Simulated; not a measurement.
## linear Li chain: one bond drawn out

Wanted: the passage from contact to tunnelling in a linear Li chain.

Calculated with an electronic-structure code; DFT PBE, plane waves, PAW; relaxation of a chain's period, in the first sound run; inputs show where later runs differ.

### 1. The starting structure

The cell holds 1 atom: 1 Li. Cell: a = 7.500 Å, b = 7.500 Å, c = 2.381 Å, α = 90.0°, β = 90.0°, γ = 90.0°. Vacuum lies along a and b. The structure's axis is c.

Coordinates:

```cif
data_structure
_symmetry_space_group_name_H-M 'P 1'
_symmetry_Int_Tables_number 1
_cell_length_a 7.5000
_cell_length_b 7.5000
_cell_length_c 2.3808
_cell_angle_alpha 90.000
_cell_angle_beta 90.000
_cell_angle_gamma 90.000
_cell_volume 133.92
loop_
_atom_site_label
_atom_site_type_symbol
_atom_site_fract_x
_atom_site_fract_y
_atom_site_fract_z
_atom_site_occupancy
Li1 Li 0.50000 0.50000 0.00000 1
```

### 2. The relaxed wire

Band widths follow the bond lengths, so the chain is relaxed first. The atoms and the third cell vector are free; the box across stays fixed as vacuum. Moments are seeded so that a magnetic state can form if it lies lower. A Fermi-Dirac smearing is set since the result may be a metal. The pressure printed is a third of the stress's trace over the whole box, vacuum included; only the stress along the axis is relaxed.

input.yaml reads:

```yaml
crystal:
  lattice:
    - [7.5, 0.0, 0.0]
    - [0.0, 7.5, 0.0]
    - [0.0, 0.0, 2.3808]
  atoms:
    - { symbol: Li, position: [0.5, 0.5, 0.0], spin: 0.5 }
magnetization:
  spin_polarized: true
kpoints:
  mp_grid: { grid: [1, 1, 34] }
scf:
  occupations: { method: fermi_dirac, width: 0.05 }
hamiltonian:
  xc: pbe
relax:
  cell: { fix: [a, b, alpha, beta, gamma] }
  max_steps: 60
```

Launch:

```sh
$ dft run input.yaml --threads 4 --pin off --max-ram 8192MiB --backend cpu --events-out ev --progress --plain --runs-dir out
```

Numbers of over 12 decimals in the logs are rounded to 6 here.

What it wrote:

```text
Engine: dft, x86_64-unknown-linux-gnu
Pseudopotentials: kind: paw
Pseudopotential: Li, paw, valence charge 3, recommended cutoff 420 eV (normal), Li.paw
Functional definition: PBE
  parameter kappa = 0.804
  parameter beta = 0.066725
  exchange = pbe_x(kappa = kappa, mu = beta*pi^2/3)
  correlation = pbe_c(beta = beta)
Crystal: 1 atoms, lattice volume = 133.920 Å³
Basis set: ecut = 420 eV, 2599 PW (Γ), exchange–correlation on 108×108×32 points (8 copies of the dense FFT grid, shifted against one another)
Bands: 6, of which v1, the nominal top of the filled ones, is band 2 counted from 1 (1 counted from 0)
Symmetry: 16 space group operations
Space group: P4/mmm (ITA 123), of the structure as read, at distance tolerance 5.1e-5 Å
Magnetic group: BNS 123.339 (UNI 999), of the structure as read, at distance tolerance 5.1e-5 Å
k-points: 18 of 34
Non-local potential: Li, projectors of the file, l = 0: 3, l = 1: 2, l = 2: 1
PAW form: soft (Blöchl's): semilocal exchange-correlation on the pseudo side does not see the compensation charge
PAW one-centre angular grid: Li, 110 points (default); XC on 64 Gauss nodes
Initial density: superposition of atomic densities (neutral atoms: chi_scale 0, normalization atom)
Starting moments: Σ|m| = 0.5 μB on 1 of 1 site
Initial wavefunctions: pseudopotential atomic-orbital guess
Functional: x = pbe(κ = 0.804, μ = 0.219515), c = pbe(β = 0.066725)
iter 1 solved again at ethr=1.64e-3 eV; its pass at ethr=3.10e-3 eV (dr2=4.91e-2 eV) is discarded
SCF iter   1: F=—  HF=-203.292667 eV  |F-HF|=—  |Δ(HF+E_count)|=         —  Δρ=1.91e-2 (↑1.89e-2 ↓1.91e-2)  dr2=4.96e-2  dr2_m=4.38e-1  M=0.089 μB ∫|m|=0.090 μB  β_m=0.30  ethr=1.64e-3  ⟨swp⟩=1.0  Hψ=2287  notcnv=0
preconditioner: auto → LDOS  [metal: Δε(μ)=0.102 eV  Ē_g=4.738 eV  σ=0.050 eV  W_gap=0.47  n_scr=8 (ndim 8)  ℏωp=3.2 eV  f_vac=0.288  D(μ)=0.53/eV (n_scr^D=4)]
spin=Collinear: LDOS preconditioning applied to the charge; magnetization (m = ρ↑ − ρ↓) channel mixes plain (no charge-response kernel on spin).
SCF iter   2: F=—  HF=-203.390845 eV  |F-HF|=—  |Δ(HF+E_count)|=   9.82e-2  Δρ=1.36e-2 (↑1.33e-2 ↓1.36e-2)  dr2=3.29e-2  dr2_m=2.19e-1  M=0.072 μB ∫|m|=0.073 μB  β_m=0.30  ethr=1.64e-3  ⟨swp⟩=1.6  Hψ=242  notcnv=0
SCF iter   3: F=—  HF=-203.435291 eV  |F-HF|=—  |Δ(HF+E_count)|=   4.44e-2  Δρ=9.50e-3 (↑9.47e-3 ↓9.50e-3)  dr2=6.12e-4  dr2_m=1.10e-1  M=0.055 μB ∫|m|=0.056 μB  β_m=0.30  ethr=1.10e-3  ⟨swp⟩=2.6  Hψ=400  notcnv=0
SCF iter   4: F=—  HF=-203.462635 eV  |F-HF|=—  |Δ(HF+E_count)|=   2.73e-2  Δρ=6.75e-3 (↑6.71e-3 ↓6.75e-3)  dr2=3.45e-4  dr2_m=5.54e-2  M=0.043 μB ∫|m|=0.044 μB  β_m=0.30  ethr=2.04e-5  ⟨swp⟩=2.0  Hψ=422  notcnv=0
SCF iter   5: F=—  HF=-203.478002 eV  |F-HF|=—  |Δ(HF+E_count)|=   1.54e-2  Δρ=4.78e-3 (↑4.76e-3 ↓4.78e-3)  dr2=5.74e-6  dr2_m=2.79e-2  M=0.032 μB ∫|m|=0.033 μB  β_m=0.30  ethr=1.15e-5  ⟨swp⟩=2.0  Hψ=432  notcnv=0
SCF iter   6: F=—  HF=-203.485010 eV  |F-HF|=—  |Δ(HF+E_count)|=   7.01e-3  Δρ=3.39e-3 (↑3.38e-3 ↓3.39e-3)  dr2=2.45e-6  dr2_m=1.41e-2  M=0.025 μB ∫|m|=0.026 μB  β_m=0.30  ethr=1.91e-7  ⟨swp⟩=2.0  Hψ=274  notcnv=0
SCF iter   7: F=—  HF=-203.488688 eV  |F-HF|=—  |Δ(HF+E_count)|=   3.68e-3  Δρ=2.41e-3 (↑2.41e-3 ↓2.41e-3)  dr2=3.24e-7  dr2_m=7.11e-3  M=0.019 μB ∫|m|=0.020 μB  β_m=0.30  ethr=8.16e-8  ⟨swp⟩=2.0  Hψ=383  notcnv=0
Mixer restart at iter 7: flushing history
spin-set hold released at iteration 7 (site moments contracting): the magnetisation degrees of freedom join the quasi-Newton model from the next iteration; the mixer history was flushed
SCF iter   8: F=—  HF=-203.490617 eV  |F-HF|=—  |Δ(HF+E_count)|=   1.93e-3  Δρ=1.71e-3 (↑1.71e-3 ↓1.71e-3)  dr2=1.23e-7  dr2_m=3.60e-3  M=0.015 μB ∫|m|=0.016 μB  β_m=0.65  ethr=1.08e-8  ⟨swp⟩=2.1  Hψ=276  notcnv=0
SCF iter   9: F=—  HF=-203.492852 eV  |F-HF|=—  |Δ(HF+E_count)|=   2.24e-3  Δρ=6.05e-5 (↑6.05e-5 ↓5.97e-5)  dr2=6.63e-9  dr2_m=4.43e-6  M=0.003 μB ∫|m|=0.004 μB  β_m=0.82  ethr=4.11e-9  ⟨swp⟩=3.0  Hψ=331  notcnv=0
SCF iter  10: F=—  HF=-203.492895 eV  |F-HF|=—  |Δ(HF+E_count)|=   4.27e-5  Δρ=2.87e-5 (↑2.87e-5 ↓2.80e-5)  dr2=4.14e-9  dr2_m=9.87e-7  M=0.002 μB ∫|m|=0.002 μB  β_m=0.91  ethr=2.21e-10  ⟨swp⟩=4.5  Hψ=512  notcnv=0
SCF iter  11: F=—  HF=-203.492904 eV  |F-HF|=—  |Δ(HF+E_count)|=   8.69e-6  Δρ=4.21e-6 (↑4.21e-6 ↓4.15e-6)  dr2=6.97e-11  dr2_m=2.14e-8  M=0.000 μB ∫|m|=0.000 μB  β_m=0.96  ethr=1.38e-10  ⟨swp⟩=4.2  Hψ=486  notcnv=0
SCF iter  12: F=—  HF=-203.492904 eV  |F-HF|=—  |Δ(HF+E_count)|=   1.93e-7  Δρ=1.18e-7 (↑1.18e-7 ↓1.14e-7)  dr2=9.73e-13  dr2_m=1.60e-11  M=-0.000 μB ∫|m|=0.000 μB  β_m=0.98  ethr=2.32e-12  ⟨swp⟩=3.5  Hψ=455  notcnv=0
SCF iter  13: F=-203.492904 eV  HF=-203.492904 eV  |F-HF|=8.90e-12  |Δ(HF+E_count)|=  3.17e-10  Δρ=2.02e-8 (↑2.02e-8 ↓2.01e-8)  dr2=2.59e-13  dr2_m=4.73e-13  M=-0.000 μB ∫|m|=0.000 μB  ethr=1.00e-12  ⟨swp⟩=2.1  Hψ=380  notcnv=0
WARN: the starting moments were not kept: the SCF closed with an absolute magnetisation of 8.6e-7 μB, where they sum to 0.5 μB in size (1 site). That is at most 0.1 of that sum. Measured as dr2_m measures the in/out step, that magnetisation stands 6.0e-14 eV from none, at or under the dr2_threshold of 1.0e-7 eV: it is no larger than a step whose dr2_m would equal this threshold. The system may hold no moment; this SC [...]
SCF 1 converged in 13 iterations: F = -203.492904 eV  dr2 = 2.59e-13
  greatest PAW one-centre occupation: 1.000 electrons in one spin orbital (limit 2), on the Li atom at site 0 (counted from 0), in its partial waves of l = 0
relax step   1: F+E_penalty+E_count = -203.49290404 eV  Δ(F+E_penalty+E_count) = +0.000e0 eV  max|allowed force component| = 0.000e0 eV/Å  Δτ_max = 0.0000 Å  P = +0.635 GPa  Ω = 133.920 Å³  fix = [a, b, alpha, beta, gamma]  reactions: a -0.333, b -0.333 GPa  (13 SCF iters, dr2 threshold 1.00e-7 eV, accepted)
Crystal: 1 atoms, lattice volume = 140.449 Å³
Basis set: ecut = 420 eV, 2745 PW (Γ), exchange–correlation on 108×108×32 points (8 copies of the dense FFT grid, shifted against one another)
Initial density: handed on by an earlier stage of this run
Starting moments: Σ|m| = 0.5 μB on 1 of 1 site; this step starts from the density that it was given
Initial wavefunctions: those handed on with the density
iter 1 solved again at ethr=1.34e-5 eV; its pass at ethr=3.10e-3 eV (dr2=4.02e-4 eV) is discarded
SCF iter   1: F=—  HF=-203.580473 eV  |F-HF|=—  |Δ(HF+E_count)|=         —  Δρ=8.17e-4 (↑7.93e-4 ↓8.17e-4)  dr2=4.02e-4  dr2_m=8.09e-4  M=-0.005 μB ∫|m|=0.006 μB  β_m=0.30  ethr=1.34e-5  ⟨swp⟩=1.1  Hψ=2230  notcnv=0
[...]
relax step   8: F+E_penalty+E_count = -203.72459523 eV  Δ(F+E_penalty+E_count) = -2.506e-5 eV  max|allowed force component| = 0.000e0 eV/Å  Δτ_max = 0.0000 Å  P = -0.207 GPa  Ω = 169.392 Å³  energy of the carried Pulay correction = -2.010e-5 eV  fix = [a, b, alpha, beta, gamma]  reactions: a -0.310, b -0.310 GPa  (7 SCF iters, accepted)
Basis set: ecut = 420 eV, 3323 PW (Γ), exchange–correlation on 108×108×48 points (8 copies of the dense FFT grid, shifted against one another)
Initial wavefunctions: pseudopotential atomic-orbital guess (no wavefunctions were taken with the density)
iter 1 solved again at ethr=1.13e-6 eV; its pass at ethr=3.10e-3 eV (dr2=3.39e-5 eV) is discarded
SCF iter   1: F=—  HF=-203.721513 eV  |F-HF|=—  |Δ(HF+E_count)|=         —  Δρ=1.36e-4 (↑1.36e-4 ↓1.36e-4)  dr2=2.62e-5  dr2_m=1.60e-13  M=-0.000 μB ∫|m|=0.000 μB  β_m=0.30  ethr=1.13e-6  ⟨swp⟩=2.7  Hψ=2404  notcnv=0
preconditioner: auto → none  [insulator: Δε(μ)=0.171 eV  Ē_g=3.901 eV  σ=0.050 eV  W_gap=0.69  n_scr=8 (ndim 8)  ℏωp=2.9 eV  f_vac=0.292  D(μ)=0.64/eV (n_scr^D=0)  ε∞_Penn≈1.5]
SCF iter   2: F=—  HF=-203.723461 eV  |F-HF|=—  |Δ(HF+E_count)|=   1.95e-3  Δρ=9.48e-5 (↑9.48e-5 ↓9.48e-5)  dr2=3.46e-6  dr2_m=1.20e-13  M=-0.000 μB ∫|m|=0.000 μB  β_m=0.38  ethr=8.73e-7  ⟨swp⟩=1.9  Hψ=320  notcnv=0
SCF iter   3: F=—  HF=-203.725370 eV  |F-HF|=—  |Δ(HF+E_count)|=   1.91e-3  Δρ=4.72e-5 (↑4.72e-5 ↓4.72e-5)  dr2=2.67e-6  dr2_m=7.22e-14  M=-0.000 μB ∫|m|=0.000 μB  β_m=0.69  ethr=1.15e-7  ⟨swp⟩=3.0  Hψ=406  notcnv=0
SCF iter   4: F=—  HF=-203.726276 eV  |F-HF|=—  |Δ(HF+E_count)|=   9.06e-4  Δρ=1.53e-5 (↑1.53e-5 ↓1.53e-5)  dr2=7.57e-7  dr2_m=2.19e-14  M=-0.000 μB ∫|m|=0.000 μB  β_m=0.82  ethr=8.91e-8  ⟨swp⟩=2.9  Hψ=388  notcnv=0
SCF iter   5: F=—  HF=-203.726429 eV  |F-HF|=—  |Δ(HF+E_count)|=   1.53e-4  Δρ=2.51e-6 (↑2.51e-6 ↓2.51e-6)  dr2=1.16e-8  dr2_m=4.50e-15  M=-0.000 μB ∫|m|=0.000 μB  β_m=0.91  ethr=2.52e-8  ⟨swp⟩=2.1  Hψ=332  notcnv=0
SCF iter   6: F=—  HF=-203.726435 eV  |F-HF|=—  |Δ(HF+E_count)|=   5.31e-6  Δρ=3.35e-7 (↑3.35e-7 ↓3.35e-7)  dr2=1.35e-9  dr2_m=1.05e-15  M=-0.000 μB ∫|m|=0.000 μB  β_m=0.95  ethr=3.87e-10  ⟨swp⟩=2.7  Hψ=276  notcnv=0
SCF iter   7: F=—  HF=-203.726435 eV  |F-HF|=—  |Δ(HF+E_count)|=   9.18e-8  Δρ=3.97e-8 (↑3.93e-8 ↓3.97e-8)  dr2=3.60e-11  dr2_m=1.40e-16  M=-0.000 μB ∫|m|=0.000 μB  β_m=0.95  ethr=4.51e-11  ⟨swp⟩=2.2  Hψ=260  notcnv=0
SCF iter   8: F=—  HF=-203.726506 eV  |F-HF|=—  |Δ(HF+E_count)|=   7.08e-5  Δρ=4.76e-7 (↑4.76e-7 ↓4.76e-7)  dr2=4.14e-9  dr2_m=4.25e-17  M=-0.000 μB ∫|m|=0.000 μB  β_m=0.95  ethr=1.00e-12  ⟨swp⟩=6.7  Hψ=624  notcnv=0
SCF iter   9: F=—  HF=-203.726506 eV  |F-HF|=—  |Δ(HF+E_count)|=  7.99e-11  Δρ=4.75e-7 (↑4.75e-7 ↓4.75e-7)  dr2=4.12e-9  dr2_m=3.88e-17  M=-0.000 μB ∫|m|=0.000 μB  β_m=0.76  ethr=1.20e-12  ⟨swp⟩=1.5  Hψ=234  notcnv=0
SCF iter  10: F=—  HF=-203.726506 eV  |F-HF|=—  |Δ(HF+E_count)|=   3.91e-9  Δρ=4.80e-7 (↑4.80e-7 ↓4.80e-7)  dr2=4.08e-9  dr2_m=1.37e-17  M=-0.000 μB ∫|m|=0.000 μB  β_m=0.88  ethr=1.20e-12  ⟨swp⟩=1.6  Hψ=236  notcnv=0
SCF iter  11: F=—  HF=-203.726506 eV  |F-HF|=—  |Δ(HF+E_count)|=   1.25e-8  Δρ=5.03e-7 (↑5.03e-7 ↓5.03e-7)  dr2=4.34e-9  dr2_m=6.59e-19  M=0.000 μB ∫|m|=0.000 μB  β_m=0.58  ethr=1.20e-12  ⟨swp⟩=1.7  Hψ=240  notcnv=0
SCF iter  12: F=—  HF=-203.726506 eV  |F-HF|=—  |Δ(HF+E_count)|=   2.26e-8  Δρ=4.57e-7 (↑4.57e-7 ↓4.57e-7)  dr2=3.68e-9  dr2_m=2.81e-17  M=-0.000 μB ∫|m|=0.000 μB  β_m=0.49  ethr=1.20e-12  ⟨swp⟩=1.7  Hψ=240  notcnv=0
SCF iter  13: F=—  HF=-203.726506 eV  |F-HF|=—  |Δ(HF+E_count)|=   3.59e-8  Δρ=3.67e-7 (↑3.66e-7 ↓3.67e-7)  dr2=2.38e-9  dr2_m=1.72e-16  M=-0.000 μB ∫|m|=0.000 μB  β_m=0.37  ethr=1.20e-12  ⟨swp⟩=2.3  Hψ=266  notcnv=0
SCF iter  14: F=—  HF=-203.726506 eV  |F-HF|=—  |Δ(HF+E_count)|=   6.14e-8  Δρ=3.36e-8 (↑3.27e-8 ↓3.36e-8)  dr2=1.33e-11  dr2_m=1.29e-15  M=-0.000 μB ∫|m|=0.000 μB  β_m=0.69  ethr=1.20e-12  ⟨swp⟩=2.7  Hψ=300  notcnv=0
SCF iter  15: F=-203.726506 eV  HF=-203.726506 eV  |F-HF|=6.42e-12  |Δ(HF+E_count)|=  4.43e-10  Δρ=9.40e-9 (↑9.38e-9 ↓9.40e-9)  dr2=5.01e-13  dr2_m=6.03e-16  M=-0.000 μB ∫|m|=0.000 μB  ethr=1.00e-12  ⟨swp⟩=4.2  Hψ=504  notcnv=0
the starting moments were not kept: the SCF closed with an absolute magnetisation of 8.6e-8 μB, where they sum to 0.5 μB in size (1 site). That is at most 0.1 of that sum. Measured as dr2_m measures the in/out step, that magnetisation stands 5.9e-16 eV from none, at or under the dr2_threshold of 1.0e-11 eV: it is no larger than a step whose dr2_m would equal this threshold.
SCF 9 converged in 15 iterations: F = -203.726506 eV  dr2 = 5.01e-13
relax step   9: F+E_penalty+E_count = -203.72650565 eV  Δ(F+E_penalty+E_count) = -1.910e-3 eV  max|allowed force component| = 0.000e0 eV/Å  Δτ_max = 0.0000 Å  P = -0.192 GPa  Ω = 169.392 Å³  fix = [a, b, alpha, beta, gamma]  reactions: a -0.307, b -0.307 GPa  stress off target by 3.83e-2 GPa on what of the cell is left free  SCF on the basis re-selected at this cell (its energy is not comparable with the rows above)  (15 SCF iters)
basis re-selected at this cell: Δ(F+E_penalty+E_count) = -1.910e-3 eV, ΔP = +0.015 GPa vs the last step (what re-selecting the basis moved, of the pressure what is left beyond the Pulay correction that the steps carried, after the strain that the cell walked since its last selection, with what the two solves' SCF thresholds leave and, on support functions, any second-order correction that the steps lacked; it is no measure of the basis error at this ecutwfc). The dense FFT grid was sized anew with the basis: this SCF ran on 54×54×24 points, the steps before it on 54×54×16, so part of this shift can come from that change (see relax.cell in the input reference). [rest of the remark cut]
SCF converged after 15 iterations
Magnetization: -0.0000 μB (1.5000 up, 1.5000 down)
Absolute magnetization: 0.0000 μB (∫|ρ↑−ρ↓|, with the PAW one-centre terms)
Spin contamination: 0.0000 ħ² per cell (⟨S²⟩ above its minimum at these occupations)
Per-site moments (μB) at R_I (Å): [(-2.999434991127414e-8, 1.242209)]
Free energy (F): -203.726506 eV
Harris-Foulkes:  -203.726506 eV  (|F-HF|=6.42e-12)
Internal energy: -203.720980 eV  (E = F + TS)
E sigma→0 (E₀):  -203.723743 eV
Entropy (-TS):   -0.005525 eV (-5.525 meV/atom)
Fermi energy:    -2.792256 eV
--- Per-component energies (eV) ---
  E_band       = -104.869584
  E_kinetic    = 19.477036
  E_local      = -208.974322  (includes V_loc(G=0)·N_el)
  E_nonlocal   = -33.299719
  E_hartree    = 70.704937
  E_xc         = -8.558177
  E_vxc        = -10.964644  (∫ρ·V_xc dr)
  E_paw        = -20.951907  (= ΣΔE_a)
  E_vpaw       = -12.517820  (= ΣTr[D̂ρ^β])
  E_aug_tail   = 0.000010  (compensation charges beyond the density's cutoff)
  E_ewald      = -22.118839
  E_smearing   = -0.005525  (= −TS)
  E_closure    = -0.000000  (closes the sum)
  Σ components = -203.726506   (vs F -203.726506, Δ=0.00e0)
--- Forces (eV/Å), atoms counted from 1 ---
  atom   1  Li    -0.00000000     0.00000000     0.00000000
  max |Σ_I F_I| component: 1.58e-30 eV/Å
--- Stress (GPa, compression-positive) ---
       -0.306693       0.000000       0.000000
        0.000000      -0.306693       0.000000
        0.000000       0.000000       0.038293
  P = ⅓ Tr σ = -0.1917 GPa (-1.917 kbar)
--- Relaxed structure (8 steps of the walk, 8 accepted, 1 SCFs on fresh bases) ---
  F+E_penalty+E_count = -203.72650565 eV   max|allowed force component| = 0.000e0 eV/Å   (the final SCF, on the basis selected at the relaxed cell)
  cell:  # Å, volume = 169.3921 Å³
    - [7.5, 0.0, 0.0]
    - [0.0, 7.5, 0.0]
    - [0.0, 0.0, 3.011415]
  atoms:
    - { symbol: Li, position: [0.5, 0.5, 0.0] }
```

The job ended after 11 s (4 threads of AMD EPYC 9R14 (Zen 4), shared host; peak memory 0.5 GiB).

The steps of the relaxation:

```
step  energy less that of the first step (eV)  largest force component (eV/Å)  pressure (GPa)  volume (Å³)
   1                                   0.0000                          0.0000            0.64       133.92
   2                                  -0.0896                          0.0000            0.40       140.45
   3                                  -0.1525                          0.0000            0.21       146.94
   4                                  -0.1946                          0.0000            0.06       153.46
   5                                  -0.2201                          0.0000           -0.07       160.16
   6                                  -0.2309                          0.0000           -0.17       166.86
   7                                  -0.2317                          0.0000           -0.20       168.96
   8                                  -0.2317                          0.0000           -0.21       169.39
  9*                                  -0.2336                          0.0000           -0.19       169.39
```

Relaxation steps marked * repeat the geometry before them on a plane-wave basis chosen anew for their cell, so energy and pressure can jump there.

```
cell as run  before  after   change
      c (Å)   2.381  3.011  +26.5 %
```

The relaxed structure:

```
Li
1.0
     7.50000    0.00000    0.00000
     0.00000    7.50000    0.00000
     0.00000    0.00000    3.01141
Li
1
Direct
  0.50000 0.50000 0.00000
```

Numbers from this step:

```yaml
energy_at_zero_smearing: -203.7237 eV
cell_length_along_the_wire: 3.011 Å
```

The cell's length comes to 3.011 Å with no moment. That is +26 % against the start, more than a small adjustment.

The cell grew by 26.5 % in its periodic edges.

(Continued in part 2 of 5.)

[Logs are printed without paths, hosts, clocks, repeated set-up lines and the standing remarks that a program may print on its own settings, such as how far it seeks lower states.]

[Hosts, paths, dates, database ids (printed as entryN), source tags and the programs' standing remarks are cut or masked in the printed files.]
